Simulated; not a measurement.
**ZrPbO3 (model cell, started as cubic perovskite with Zr in the octahedra): following an unstable mode**

Aim: this structure of ZrPbO3 (model cell, started as cubic perovskite with Zr in the octahedra) is to be tested for unstable modes, and one is followed downhill.

Main program and level: unnamed code; DFT PBEsol, scalar-relativistic, plane waves, PAW; PAW set soft_1.

### 1. The starting structure

Symmetry: Pm-3m, No. 221, cubic system. Conventional cell: a = 4.141 Å, b = 4.141 Å, c = 4.141 Å, α = 90.00°, β = 90.00°, γ = 90.00°. Nearest to Pb lie 12 O at 2.93 Å. Nearest to Zr lie 6 O at 2.07 Å. Nearest to O lie 2 Zr at 2.07 Å. Farther neighbours and most contacts between anions are not listed.

### 2. Response at finite wavevector

The cell comes from relaxations at this level that are not shown. Stability and thermal properties need the whole zone. Linear response on a 2×2×2 q mesh gives force constants as far as a supercell of that size would, and the tensors from the zone-centre run are typed in so that the long-range dipole term is interpolated apart.

Input file input.yaml:

```yaml
crystal:
  lattice:
    - [4.1411122054, 0.0, 0.0]
    - [0.0, 4.1411122054, 0.0]
    - [0.0, 0.0, 4.1411122054]
  atoms:
    - { symbol: Pb, position: [0.0, 0.0, 0.0] }
    - { symbol: Zr, position: [0.5, 0.5, 0.5] }
    - { symbol: O, position: [0.5, 0.5, 0.0] }
    - { symbol: O, position: [0.5, 0.0, 0.5] }
    - { symbol: O, position: [0.0, 0.5, 0.5] }
kpoints:
  mp_grid: { grid: [12, 12, 12] }
hamiltonian:
  xc: pbesol
  pseudopotentials: { kind: paw, paw: { folder: soft_1 }, xc_functional: pbe }
scf:
  occupations: { method: fixed }
output:
  eigenvalues: true
phonons:
  method: dfpt
  qmesh: [2, 2, 2]
  temperatures: { t_max: 1000, t_step: 50 }
  qpath:
    path:
      - [[0.0, 0.0, 0.0], [0.0, 0.5, 0.0], [0.5, 0.5, 0.0], [0.0, 0.0, 0.0], [0.5, 0.5, 0.5], [0.0, 0.5, 0.0]]
      - [[0.5, 0.5, 0.5], [0.5, 0.5, 0.0]]
    npoints: 10
  non_analytic_term:
    high_frequency_dielectric_tensor: [[6.951, 0.0, 0.0], [0.0, 6.951, 0.0], [0.0, 0.0, 6.951]]
    born_effective_charges:
      - { species: Pb, tensor: [[3.9139, 0.0, 0.0], [0.0, 3.9139, 0.0], [0.0, 0.0, 3.9139]] }
      - { species: Zr, tensor: [[5.9277, 0.0, 0.0], [0.0, 5.9277, 0.0], [0.0, 0.0, 5.9277]] }
      - { species: O, tensor: [[-2.4705, 0.0, 0.0], [0.0, -2.4705, 0.0], [0.0, 0.0, -4.9006]] }
      - { species: O, tensor: [[-2.4705, 0.0, 0.0], [0.0, -4.9006, 0.0], [0.0, 0.0, -2.4705]] }
      - { species: O, tensor: [[-4.9006, 0.0, 0.0], [0.0, -2.4705, 0.0], [0.0, 0.0, -2.4705]] }
    source: "zone-centre run at this cell"
```

The run is started by

```bash
dft run input.yaml --threads 8 --pin off --max-ram 16384MiB --backend cpu --events-out ev --progress --plain --runs-dir out
```

Numbers of over 12 decimals in the logs are rounded to 6 here.

Log:

```text
Engine: dft, aarch64-unknown-linux-gnu
Pseudopotentials: kind: paw
Pseudopotential: Pb, paw, valence charge 14, recommended cutoff 420 eV (normal), soft_1/Pb.paw
Pseudopotential: Zr, paw, valence charge 12, recommended cutoff 420 eV (normal), soft_1/Zr.paw
Pseudopotential: O, paw, valence charge 6, recommended cutoff 420 eV (normal), soft_1/O.paw
Functional definition: PBEsol
  exchange = pbesol_x
  correlation = pbesol_c
Crystal: 5 atoms, lattice volume = 71.015 Å³
Basis set: ecut = 420 eV, 1357 PW (Γ), exchange–correlation on 60×60×60 points (8 copies of the dense FFT grid, shifted against one another)
Bands: 27, of which v1, the nominal top of the filled ones, is band 22 counted from 1 (21 counted from 0)
Symmetry: 48 space group operations
k-points: 84 of 1728
Non-local potential: Pb, projectors of the file, l = 0: 2, l = 1: 2, l = 2: 2, l = 3: 1
Non-local potential: Zr, projectors of the file, l = 0: 3, l = 1: 2, l = 2: 2, l = 3: 1
Non-local potential: O, projectors of the file, l = 0: 2, l = 1: 2, l = 2: 1
PAW form: soft (Blöchl's): semilocal exchange-correlation on the pseudo side does not see the compensation charge
PAW frozen core: Pb, regenerated for the run's functional, and the local potential with it (the file was generated under x = pbe(κ = 0.804, μ = 0.219515), c = pbe(β = 0.066725))
PAW frozen core: Zr, regenerated for the run's functional, and the local potential with it (the file was generated under x = pbe(κ = 0.804, μ = 0.219515), c = pbe(β = 0.066725))
PAW frozen core: O, regenerated for the run's functional, and the local potential with it (the file was generated under x = pbe(κ = 0.804, μ = 0.219515), c = pbe(β = 0.066725))
PAW one-centre angular grid: Pb, 590 points (default); XC on 64 Gauss nodes
PAW one-centre angular grid: Zr, 590 points (default); XC on 64 Gauss nodes
PAW one-centre angular grid: O, 110 points (default); XC on 64 Gauss nodes
Initial density: superposition of atomic densities (chi_scale 0.1, normalization cell, long waves kept (reshape's long-wave potential 0.00 eV rms))
Initial wavefunctions: pseudopotential atomic-orbital guess
Functional: x = pbesol(κ = 0.804, μ = 0.123457), c = pbesol(β = 0.046)
SCF iter   1: F=—  HF=-17574.414786 eV  |F-HF|=—  |Δ(HF+E_count)|=         —  Δρ=5.49e-2  dr2=3.89e0  ethr=3.10e-3  ⟨swp⟩=4.5  Hψ=8861  notcnv=0  defer=202
preconditioner: auto → Resta (q_TF=auto, 2.519 Å⁻¹)  ε∞=4.4  [insulator: Δε(μ)=2.444 eV  Ē_g=15.576 eV  n_scr=18 (ndim 8)  ℏωp=28.6 eV  f_vac=0.000  ε∞_Penn≈4.4]
SCF iter   2: F=—  HF=-17573.481029 eV  |F-HF|=—  |Δ(HF+E_count)|=   9.34e-1  Δρ=3.20e-2  dr2=1.16e0  ethr=3.10e-3  ⟨swp⟩=3.0  Hψ=4295  notcnv=0  defer=179
SCF iter   3: F=—  HF=-17573.111520 eV  |F-HF|=—  |Δ(HF+E_count)|=   3.70e-1  Δρ=1.50e-2  dr2=1.77e-1  ethr=2.64e-3  ⟨swp⟩=3.2  Hψ=4337  notcnv=0  defer=197
SCF iter   4: F=—  HF=-17573.072233 eV  |F-HF|=—  |Δ(HF+E_count)|=   3.93e-2  Δρ=4.62e-3  dr2=8.97e-3  ethr=4.03e-4  ⟨swp⟩=2.8  Hψ=3841  notcnv=0  defer=238
SCF iter   5: F=—  HF=-17573.071598 eV  |F-HF|=—  |Δ(HF+E_count)|=   6.35e-4  Δρ=7.39e-4  dr2=3.99e-4  ethr=2.04e-5  ⟨swp⟩=2.0  Hψ=3450  notcnv=0  defer=242
SCF iter   6: F=—  HF=-17573.071728 eV  |F-HF|=—  |Δ(HF+E_count)|=   1.30e-4  Δρ=1.66e-4  dr2=1.93e-5  ethr=9.07e-7  ⟨swp⟩=3.3  Hψ=4263  notcnv=0  defer=240
SCF iter   7: F=—  HF=-17573.071729 eV  |F-HF|=—  |Δ(HF+E_count)|=   8.21e-7  Δρ=4.06e-5  dr2=1.28e-6  ethr=4.38e-8  ⟨swp⟩=2.1  Hψ=3137  notcnv=0  defer=197
SCF iter   8: F=—  HF=-17573.071731 eV  |F-HF|=—  |Δ(HF+E_count)|=   2.46e-6  Δρ=5.46e-6  dr2=2.31e-8  ethr=2.92e-9  ⟨swp⟩=2.0  Hψ=3018  notcnv=0  defer=95
SCF iter   9: F=—  HF=-17573.071731 eV  |F-HF|=—  |Δ(HF+E_count)|=   1.41e-8  Δρ=1.28e-6  dr2=1.19e-9  ethr=5.24e-11  ⟨swp⟩=2.1  Hψ=3459  notcnv=0  defer=95
SCF iter  10: F=—  HF=-17573.071731 eV  |F-HF|=—  |Δ(HF+E_count)|=  4.47e-10  Δρ=1.38e-7  dr2=1.11e-11  ethr=2.70e-12  ⟨swp⟩=2.0  Hψ=3257  notcnv=0  defer=95
SCF iter  11: F=-17573.071731 eV  HF=-17573.071731 eV  |F-HF|=3.64e-12  |Δ(HF+E_count)|=  7.28e-12  Δρ=2.18e-8  dr2=1.84e-13  ethr=1.00e-12  ⟨swp⟩=11.3  Hψ=12652  notcnv=0
SCF 1 converged in 11 iterations: F = -17573.071731 eV  dr2 = 1.84e-13
  greatest PAW one-centre occupation: 0.997 electrons in one spin orbital (limit 2), on the Zr atom at site 1 (counted from 0), in its partial waves of l = 0
NSCF: frozen V_eff on 84 k-points
NSCF: frozen V_eff on 343 k-points
DFPT response loops at q = (0, 0, 0) (fractional): preconditioner auto → none (the input reference at scf.mixing.eps_inf says where Resta's filter doesn't serve); β = 0.50; Broyden in place of MSR1
NSCF: frozen V_eff on 686 k-points
DFPT response loops at q = (0, 0, -0.5) (fractional): preconditioner auto → Resta (q_TF=auto, 2.519 Å⁻¹)  ε∞=5.1 (no band partly filled); β = 1.00, the filter's whole step (`scf.mixing.beta` (0.50) is not read by the response loops at its default; to damp them type it under 1.00, their step now; it binds the ground state too); Broyden in place of MSR1
NSCF: frozen V_eff on 686 k-points
DFPT response loops at q = (0, -0.5, -0.5) (fractional): mixed as the last ones told, above
NSCF: frozen V_eff on 686 k-points
DFPT response loops at q = (-0.5, -0.5, -0.5) (fractional): mixed as the last ones told, above
SCF converged after 11 iterations
Free energy (F): -17573.071731 eV
Harris-Foulkes:  -17573.071731 eV  (|F-HF|=3.64e-12)
Internal energy: -17573.071731 eV  (E = F + TS)
E sigma→0 (E₀):  -17573.071731 eV
Fermi energy:    9.665048 eV
--- Per-component energies (eV) ---
  E_band       = -118.107792
  E_kinetic    = 1111.897534
  E_local      = -2420.874851  (includes V_loc(G=0)·N_el)
  E_nonlocal   = 538.296815
  E_hartree    = 867.556448
  E_xc         = -572.604970
  E_vxc        = -595.721781  (∫ρ·V_xc dr)
  E_paw        = -13617.972314  (= ΣΔE_a)
  E_vpaw       = -486.820727  (= ΣTr[D̂ρ^β])
  E_aug_tail   = 0.002322  (compensation charges beyond the density's cutoff)
  E_ewald      = -3479.706471
  E_core_change = 0.333755  (= ΣΔE_core)
  E_smearing   = -0.000000  (= −TS)
  E_closure    = 0.000000  (closes the sum)
  Σ components = -17573.071731   (vs F -17573.071731, Δ=0.00e0)
--- Band table (eV; the first three rows and the last of 84) ---
  k-point 0: bands = [... 18 lower, 8.6315, 9.2831, 9.2831, 9.2831, 13.3660, 13.3660, 13.3660, 16.1539, ... 1 higher]
  k-point 1: bands = [... 18 lower, 8.6141, 9.0764, 9.2672, 9.2672, 13.3690, 13.5115, 13.5115, 15.7179, ... 1 higher]
  k-point 2: bands = [... 18 lower, 8.5667, 8.6743, 9.2416, 9.2416, 13.3772, 13.8871, 13.8871, 14.8380, ... 1 higher]
  k-point 83: bands = [... 18 lower, 6.1212, 9.6395, 9.6395, 9.6395, 15.3551, 15.3551, 15.3551, 16.9524, ... 1 higher]
--- Phonons (Γ-DFPT): 4 representative perturbations + reference (Σ response iterations 13) ---
  ASR residual: 6.103e-5 → 0.000e0 eV/Å²; symmetrization residual: 2.808e-6 eV/Å²
  ASR residual per site (eV/Å²): 1.45e-6 6.10e-5 1.78e-5 1.78e-5 1.78e-5
  Γ frequencies (cm⁻¹): -134.27 -134.27 -134.27 0.00 0.00 0.00 70.40 70.40 70.40 153.94 153.94 153.94 548.92 548.92 548.92
--- Phonons (arbitrary-q DFPT): 4 irreducible q on the 2×2×2 mesh ---
  q = [0.0000, 0.0000, 0.0000] (star 1, of the zone-centre solve; hermiticity 3.60e-7, symmetrization 1.33e-12): -134.27 -134.27 -134.27 0.00 0.00 0.00 70.40 70.40 70.40 153.94 153.94 153.94 548.92 548.92 548.92
  q = [0.0000, 0.0000, -0.5000] (star 3, 9 solved perturbations in 2646 linear systems a pass and spin channel, the states on 343 of 1728 k-point pairs; hermiticity 1.98e-7, symmetrization 1.38e-13): -54.79 -54.79 53.57 53.57 90.47 129.55 139.42 139.42 194.84 194.84 206.18 379.12 543.69 543.69 748.35
  q = [0.0000, -0.5000, -0.5000] (star 3, 9 solved perturbations in 2646 linear systems a pass and spin channel, the states on 343 of 1728 k-point pairs; hermiticity 1.69e-7, symmetrization 3.07e-14): -176.81 -89.62 -89.62 -15.83 117.08 142.43 142.43 212.01 212.01 308.38 308.38 352.23 537.17 601.83 803.56
  q = [-0.5000, -0.5000, -0.5000] (star 1, 4 solved perturbations in 931 linear systems a pass and spin channel, the states on 343 of 1728 k-point pairs; hermiticity 1.39e-7, symmetrization 7.26e-13): -182.42 -182.42 -182.42 -52.05 -52.05 -52.05 294.98 294.98 294.98 297.36 297.36 297.36 591.70 591.70 834.01
  sum rule: each row above includes the acoustic sum rule's correction from the zone centre's row sums; it moved no ω² by more than (0.55 cm⁻¹)²
  mesh force constants: q→R imaginary residual 1.23e-17; ASR residual 6.103e-5 → 0.000e0 eV/Å²; symmetrization residual 1.599e-14 eV/Å²
  interpolated dispersion: 63 rows × 15 modes
  density of states and harmonic sums: on the 16×16×16 q-mesh, interpolated from the force constants of a 2×2×2 supercell (with the dipole–dipole term of supplied tensors)
  largest difference from the sums on the solved wave vectors: F 1.69e-2 eV, S 2.55e-5 and C_V 6.27e-6 eV/K
  zero-point energy: 0.215768 eV/cell   skipped modes (ω ≤ 0): 616, of them read as no rigid motion or as one in doubt: 613 (3.728e0 modes/cell left out, lowest -182.42 cm⁻¹)   left out of the sums: 2.49e-1 of the cell's modes: C_V's classical limit lies that fraction below 3 k_B per atom; for a crystal, a wire or a layer, F and S can be off by more, and a phonons.interpolated_qmesh denser along its periods is the remedy for the sampling
```

Wall time 2.7 min (8 threads of Arm Neoverse V2, shared host); peak memory 1.8 GiB.

The column dr2 measures how far the density is from self-consistency, as an energy; F and HF (Harris–Foulkes) agree once it is small.

Numbers from this step:

```
gap on the k-mesh                                       : 2.340 eV
volume per atom                                         : 14.20 Å³
sum-rule residual before enforcement                    : 6.10e-5 eV/Å²
lowest frequency on the path                            : -182.4 cm⁻¹
point group                                             : m-3m
highest frequency on the path or at a solved wavevector : 834.0 cm⁻¹
highest optical mode at the zone centre (no LO-TO term) : 548.9 cm⁻¹
lowest optical zone-centre mode                         : -134.3 cm⁻¹
lowest mode on the q mesh (acoustic modes at Γ apart)   : -182.4 cm⁻¹
```

Frequencies (cm⁻¹) solved at each irreducible wavevector; negative means imaginary. Frequencies by wavevector, by row:

| q in reciprocal lattice units | star | mode 1 | mode 2 | mode 3 | mode 4 | mode 13 | mode 14 | mode 15 |
| --- | --- | --- | --- | --- | --- | --- | --- | --- |
| 0 0 0 | 1 | -134.3 | -134.3 | -134.3 | 0 | 548.9 | 548.9 | 548.9 |
| 0 0 -0.5 | 3 | -54.8 | -54.8 | 53.6 | 53.6 | 543.7 | 543.7 | 748.4 |
| 0 -0.5 -0.5 | 3 | -176.8 | -89.6 | -89.6 | -15.8 | 537.2 | 601.8 | 803.6 |
| -0.5 -0.5 -0.5 | 1 | -182.4 | -182.4 | -182.4 | -52 | 591.7 | 591.7 | 834 |

Interpolated from a 2×2×2 q mesh, rough between the solved points, with the LO-TO term (at Γ the limit along the path; where Γ stands inside the path, tables give the limit on arrival). Phonon branches along the path, in cm⁻¹:

| point | branch 1 | branch 2 | branch 3 | branch 4 | branch 12 | branch 13 | branch 14 | branch 15 |
| --- | --- | --- | --- | --- | --- | --- | --- | --- |
| Γ | -134 | -134 | 0 | 0 | 323 | 549 | 549 | 684 |
| halfway | -97 | -97 | 39 | 39 | 349 | 547 | 547 | 715 |
| X | -55 | -55 | 54 | 54 | 379 | 544 | 544 | 748 |
| halfway | -124 | -63 | -59 | -39 | 368 | 541 | 580 | 771 |
| M | -177 | -90 | -90 | -16 | 352 | 537 | 602 | 804 |
| halfway | -118 | -65 | -48 | 10 | 352 | 544 | 572 | 736 |
| Γ | -134 | -134 | 0 | 0 | 323 | 549 | 549 | 684 |
| halfway | -107 | -107 | -84 | -5 | 346 | 571 | 571 | 756 |
| R | -182 | -182 | -182 | -52 | 297 | 592 | 592 | 834 |
| halfway | -127 | -119 | -77 | -45 | 353 | 570 | 582 | 788 |
| X | -55 | -55 | 54 | 54 | 379 | 544 | 544 | 748 |
| jump to R | -182 | -182 | -182 | -52 | 297 | 592 | 592 | 834 |
| halfway | -180 | -126 | -126 | -36 | 325 | 571 | 597 | 814 |
| M | -177 | -90 | -90 | -16 | 352 | 537 | 602 | 804 |

Symmetry leaves 4 wavevectors to solve. The lowest mode among them, the acoustic zeros apart, lies at q = (-0.5, -0.5, -0.5) and is imaginary, 182.4i cm⁻¹, so the energy falls along it.

### 3. The mode frozen in, largest atomic shift 0 Å

The mode followed lies at q = (-0.5, -0.5, -0.5) with frequency 182.4i cm⁻¹ and is 3-fold degenerate, the softest among the wavevectors solved. At small amplitude the distorted cell has space group no. 74 by a symmetry search on the positions. The undistorted cell that holds it gives the zero of energy on the same k mesh.

System of this step: ZrPbO3 (model cell, started as cubic perovskite with Zr in the octahedra). Symmetry: Pm-3m, No. 221, cubic system. The conventional cell has a = 4.141 Å, b = 4.141 Å, c = 4.141 Å, α = 90.00°, β = 90.00°, γ = 90.00°. Nearest to Pb lie 12 O at 2.93 Å. Nearest to Zr lie 6 O at 2.07 Å. O has 2 Zr at 2.07 Å nearest. Farther neighbours and most contacts between anions are not listed.

Input file input.yaml:

```yaml
crystal:
  lattice:
    - [4.1411122054, 4.1411122054, 0.0]
    - [4.1411122054, 0.0, 4.1411122054]
    - [4.1411122054, 0.0, -4.1411122054]
  atoms:
    - { symbol: Pb, position: [0.0, 0.0, 0.0] }
    - { symbol: Pb, position: [0.0, 0.5, 0.5] }
    - { symbol: Zr, position: [0.5, 0.25, 0.75] }
    - { symbol: Zr, position: [0.5, 0.75, 0.25] }
    - { symbol: O, position: [0.5, 0.0, 0.0] }
    - { symbol: O, position: [0.5, 0.5, 0.5] }
    - { symbol: O, position: [0.0, 0.5, 0.0] }
    - { symbol: O, position: [0.0, 0.0, 0.5] }
    - { symbol: O, position: [0.5, 0.0, 0.5] }
    - { symbol: O, position: [0.5, 0.5, 0.0] }
kpoints:
  mp_grid: { grid: [8, 8, 8] }
hamiltonian:
  xc: pbesol
  pseudopotentials: { kind: paw, paw: { folder: soft_1 }, xc_functional: pbe }
scf:
  occupations: { method: gaussian, width: 0.02 }
output:
  forces: true
  stress: true
  eigenvalues: true
```

Log:

```text
[...]
Crystal: 10 atoms, lattice volume = 142.030 Å³
Basis set: ecut = 420 eV, 2733 PW (Γ), exchange–correlation on 80×80×80 points (8 copies of the dense FFT grid, shifted against one another)
Bands: 54, of which v1, the nominal top of the filled ones, is band 44 counted from 1 (43 counted from 0)
Symmetry: 96 space group operations
[...]
k-points: 29 of 512
[...]
k-point 0: bands = [... 40 lower, 9.2831, 9.6396, 9.6396, 9.6396, 13.3660, 13.3660, 13.3660, 15.3551, ... 4 higher]
  k-point 1: bands = [... 40 lower, 9.1813, 9.5784, 9.5784, 9.5967, 13.5039, 13.5422, 13.5422, 14.8993, ... 4 higher]
  k-point 2: bands = [... 40 lower, 8.9321, 9.4031, 9.4031, 9.4768, 13.7343, 13.9405, 13.9990, 13.9990, ... 4 higher]
  k-point 28: bands = [... 40 lower, 9.0149, 9.0149, 9.2543, 9.2543, 13.1180, 13.1180, 14.4412, 14.4412, ... 4 higher]
[key lines of the parts left out:]
SCF converged after 7 iterations
Free energy (F): -35146.143313 eV
Fermi energy:    10.834880 eV
P = ⅓ Tr σ = 0.0027 GPa (0.027 kbar)
```

Wall time 1.7 s (8 threads); peak memory 0.72 GiB.

Numbers from this step:

| Item | Value |
| --- | --- |
| pressure | 0.002734 GPa |
| energy from the undistorted cell | 0 meV/atom |

At this level the gap is 2.34 eV on the k-mesh of the self-consistent run, which can miss the band edges.

### 4. The mode frozen in, largest atomic shift 0.45 Å

The atoms are moved along the unstable eigenvector, the largest shift by 0.45 Å, with the cell fixed.

input.yaml, the sections that differ from step 3:

```yaml
crystal:
  lattice:
    - [4.1411122054, 4.1411122054, 0.0]
    - [4.1411122054, 0.0, 4.1411122054]
    - [4.1411122054, 0.0, -4.1411122054]
  atoms:
    - { symbol: Pb, position: [0.0, 0.0, 0.0] }
    - { symbol: Pb, position: [0.0, 0.5, 0.5] }
    - { symbol: Zr, position: [0.5, 0.25, 0.75] }
    - { symbol: Zr, position: [0.5, 0.75, 0.25] }
    - { symbol: O, position: [0.5768387901, -0.0768387901, -0.0768387901] }
    - { symbol: O, position: [0.4231612099, 0.5768387901, 0.5768387901] }
    - { symbol: O, position: [0.0, 0.4615806049, 0.0384193951] }
    - { symbol: O, position: [0.0, 0.0384193951, 0.4615806049] }
    - { symbol: O, position: [0.5, 0.0384193951, 0.4615806049] }
    - { symbol: O, position: [0.5, 0.4615806049, 0.0384193951] }
# kpoints, hamiltonian, scf, output: as in step 3
```

Log:

```text
[...]
Crystal: 10 atoms, lattice volume = 142.030 Å³
Basis set: ecut = 420 eV, 2733 PW (Γ), exchange–correlation on 80×80×80 points (8 copies of the dense FFT grid, shifted against one another)
Bands: 54, of which v1, the nominal top of the filled ones, is band 44 counted from 1 (43 counted from 0)
Symmetry: 8 space group operations
[...]
k-points: 95 of 512
[...]
k-point 0: bands = [... 40 lower, 9.1713, 9.2939, 9.4013, 9.4057, 13.1839, 13.2982, 13.3285, 15.5500, ... 4 higher]
  k-point 1: bands = [... 40 lower, 9.0760, 9.2859, 9.3763, 9.5372, 13.3172, 13.4346, 13.4627, 15.2786, ... 4 higher]
  k-point 2: bands = [... 40 lower, 8.9019, 9.2211, 9.2753, 9.5941, 13.6005, 13.7177, 13.8174, 14.5841, ... 4 higher]
  k-point 94: bands = [... 40 lower, 8.8196, 8.8196, 9.4478, 9.4478, 13.6780, 13.6780, 13.9505, 13.9505, ... 4 higher]
[key lines of the parts left out:]
SCF converged after 8 iterations
Free energy (F): -35146.528732 eV
Fermi energy:    11.042439 eV
P = ⅓ Tr σ = -2.6072 GPa (-26.072 kbar)
```

Run time: 5 s. Hardware: 8 threads; peak memory 0.96 GiB; 38 s of CPU time.

This step gave:

| Property | Result |
| --- | --- |
| pressure | -2.607 GPa |
| gap on the k-mesh | 2.139 eV |
| energy from the undistorted cell | -38.54 meV/atom |

The energy, extrapolated to zero smearing, is -38.54 meV/atom against the undistorted cell.

The run ends at a pressure of -2.61 GPa, with forces up to 0.29 eV/Å.

### 5. Energy along the mode, all amplitudes (two of the runs are shown above)

An imaginary frequency means negative curvature, so the energy should fall and then rise again as anharmonic terms take over.

Numbers from this step:

| Quantity | Value |
| --- | --- |
| depth at the lowest point sampled | 38.54 meV/atom |
| largest atomic shift at that point | 0.45 Å |

Energy from the parent against largest atomic shift:

| largest atomic shift (Å) | energy from the parent (meV/atom) |
| --- | --- |
| 0.000 | 0 |
| 0.040 | -0.624 |
| 0.080 | -2.46 |
| 0.140 | -7.24 |
| 0.220 | -16.4 |
| 0.320 | -29.0 |
| 0.450 | -38.5 |
| 0.600 | -20.7 |

Displacement at unit largest shift by atom:

| atom | x (Å) | y (Å) | z (Å) | size |
| --- | --- | --- | --- | --- |
| Pb1 | 0.000 | 0.000 | 0.000 | 0.000 |
| Pb2 | 0.000 | 0.000 | 0.000 | 0.000 |
| Zr3 | 0.000 | 0.000 | 0.000 | 0.000 |
| Zr4 | 0.000 | 0.000 | 0.000 | 0.000 |
| O5 | -0.707 | 0.707 | 0.000 | 1.000 |
| O6 | 0.707 | -0.707 | 0.000 | 1.000 |
| O7 | 0.000 | 0.000 | -0.707 | 0.707 |
| O8 | 0.000 | 0.000 | 0.707 | 0.707 |
| O9 | 0.000 | 0.000 | 0.707 | 0.707 |
| O10 | 0.000 | 0.000 | -0.707 | 0.707 |

The lowest of the steps tried is at 0.45 Å, 38.5 meV/atom below the parent; the bottom of the well need not coincide with a step.

(Continued in part 2 of 3.)

[Logs are printed without paths, hosts, clocks, repeated set-up lines and the standing remarks that a program may print on its own settings, such as how far it seeks lower states.]

[Hosts, paths, dates, database ids (printed as entryN), source tags and the programs' standing remarks are cut or masked in the printed files.]
